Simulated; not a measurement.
# Calculated records

```xyz
23
Lattice="2.773 0.000 0.000 -1.387 2.402 0.000 0.000 0.000 64.257" Properties=species:S:1:pos:R:3 subject="Pt(111) / 4.0 Å vacuum / Tc(0001) under bias" method="plane-wave DFT, PBEsol, PAW files; density and current solved under bias between two reservoirs (Landauer), atoms on ideal sites; PAW set dft+soft_1 (and 1 further level or step)" program="unnamed code" settings_of_one_run="cutoff 500 eV, 8×8×1 k-mesh, Fermi-Dirac occupations, smearing width 0.1 eV, left face Pt(111), right face Tc(0001), gap 4 A, plane to plane, PAW set dft+soft 1" cost="1 run, 24 min in all on 4 threads of Arm Neoverse V1, shared host (the runs of this entry)" notes="The program’s warnings: xc potential rough in thin density. The program’s estimate of what unresolved edges and levels may hide is 2.0 times the current at worst; it passes a fifth at -1 V, so those currents, and ratios taken from them, are uncertain by as much. Spin-orbit coupling is left out, which matters for Pt." conductance_at_0_v="2.3e14 S/m²" current_density_at_minus_1_v="-1.82e14 A/m²" current_density_at_minus_0p5_v="-9.11e13 A/m²" current_density_at_0p5_v="1.31e14 A/m²" current_density_at_1_v="2.65e14 A/m²" voltage_drop_at_1_v="0.865 V"
Pt    0.000    0.000    7.000
Pt    0.000    1.601    9.264
Pt    1.387    0.801   11.529
Pt    0.000    0.000   13.793
Pt    0.000    1.601   16.057
Pt    1.387    0.801   18.321
Pt    0.000    0.000   20.586
Pt    0.000    1.601   22.850
Pt    1.387    0.801   25.114
Pt    0.000    0.000   27.378
Pt    0.000    1.601   29.643
Tc    0.000    1.601   33.643
Tc    1.387    0.801   35.789
Tc    0.000    1.601   37.936
Tc    1.387    0.801   40.083
Tc    0.000    1.601   42.230
Tc    1.387    0.801   44.376
Tc    0.000    1.601   46.523
Tc    1.387    0.801   48.670
Tc    0.000    1.601   50.817
Tc    1.387    0.801   52.963
Tc    0.000    1.601   55.110
Tc    1.387    0.801   57.257
```

[Logs are printed without paths, hosts, clocks, repeated set-up lines and the standing remarks that a program may print on its own settings, such as how far it seeks lower states.]

[Hosts, paths, dates, database ids (printed as entryN), source tags and the programs' standing remarks are cut or masked in the printed files.]
